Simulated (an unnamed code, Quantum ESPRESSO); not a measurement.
Records of electronic-structure calculations.

### Complex bands of CaO, rock salt type, lattice constant set to 4.909 Å

The structure is cubic, space group Fm-3m (No. 225). The conventional cell has a = 4.909 Å, b = 4.909 Å, c = 4.909 Å, α = 90.00°, β = 90.00°, γ = 90.00°. Nearest to Ca lie 6 O at 2.45 Å. Nearest to O lie 6 Ca at 2.45 Å. Farther neighbours and most contacts between anions are not listed.

```xyz
4
Lattice="3.4712 0.0000 0.0000 0.0000 3.4712 0.0000 0.0000 0.0000 4.9090" Properties=species:S:1:pos:R:3 pbc="T T T"
Ca    0.0000    0.0000    0.0000
O     1.7356    1.7356    0.0000
Ca    1.7356    1.7356    2.4545
O     0.0000    0.0000    2.4545
```

* method: plane-wave DFT, LDA, GBRV ultrasoft pseudopotentials (and 2 further levels or steps)
* program: Quantum ESPRESSO 7.5 and the unnamed code
* settings of one run: cutoff 40 Ry, fixed occupations, nbnd 20, SCF threshold 1.00e-9 Ry, gbrv-lda-1.5 potentials, 8×8×6 k-mesh, mpi ranks 2, pools 2, omp threads 1
* notes: A semilocal gap is too small, often by a third to a half and by more in narrow-gap crystals, so real barriers decay faster.
* gap on the SCF mesh: 3.51 eV
* smallest κ at mid-gap among the four k points, at the zone centre: 0.283 Å⁻¹
* peak of the smallest κ in the stop band at the zone centre: 0.287 Å⁻¹
* peak of the smallest κ in the stop band at (1/2, 0): 0.592 Å⁻¹
* peak of the smallest κ in the stop band at (1/2, 1/2): 0.395 Å⁻¹
* peak of the smallest κ in the stop band at (1/4, 0): 0.392 Å⁻¹
* energy of the peak at the zone centre, over the highest filled level: 2.16 eV
* peak at the zone centre by the unnamed code: 0.286 Å⁻¹

With a gap of 3.51 eV on the mesh, the smallest κ at mid-gap among the four k points, at the zone centre is 0.283 Å⁻¹ (LDA, GBRV ultrasoft). For a barrier with the Fermi level at mid-gap the slowest state found, at the zone centre, loses a factor of ten in probability every 4.1 Å or so.

Wall times in the study that this comes from, which may hold more runs than are used here (LDA, CaO, 4 atoms), on shared hosts:

| program | run | k-mesh | cutoff | hardware | wall time |
| --- | --- | --- | --- | --- | --- |
| unnamed code | SCF and transmission | 8×8×6 | 420 eV | 2 threads of Intel Xeon Platinum 8488C (Sapphire Rapids) | 10 s |

Each time is that of one step. Some steps read the files of earlier runs, which need not all be listed here.

[Logs are printed without paths, hosts, clocks, repeated set-up lines and the standing remarks that a program may print on its own settings, such as how far it seeks lower states.]

[Hosts, paths, dates, database ids (printed as entryN), source tags and the programs' standing remarks are cut or masked in the printed files.]

[Maps of the electrostatic potential energy from the unnamed code leave out the sawtooth potential of an applied field or a dipole correction, so their vacuum need not be flat; planar profiles and work functions include it.]
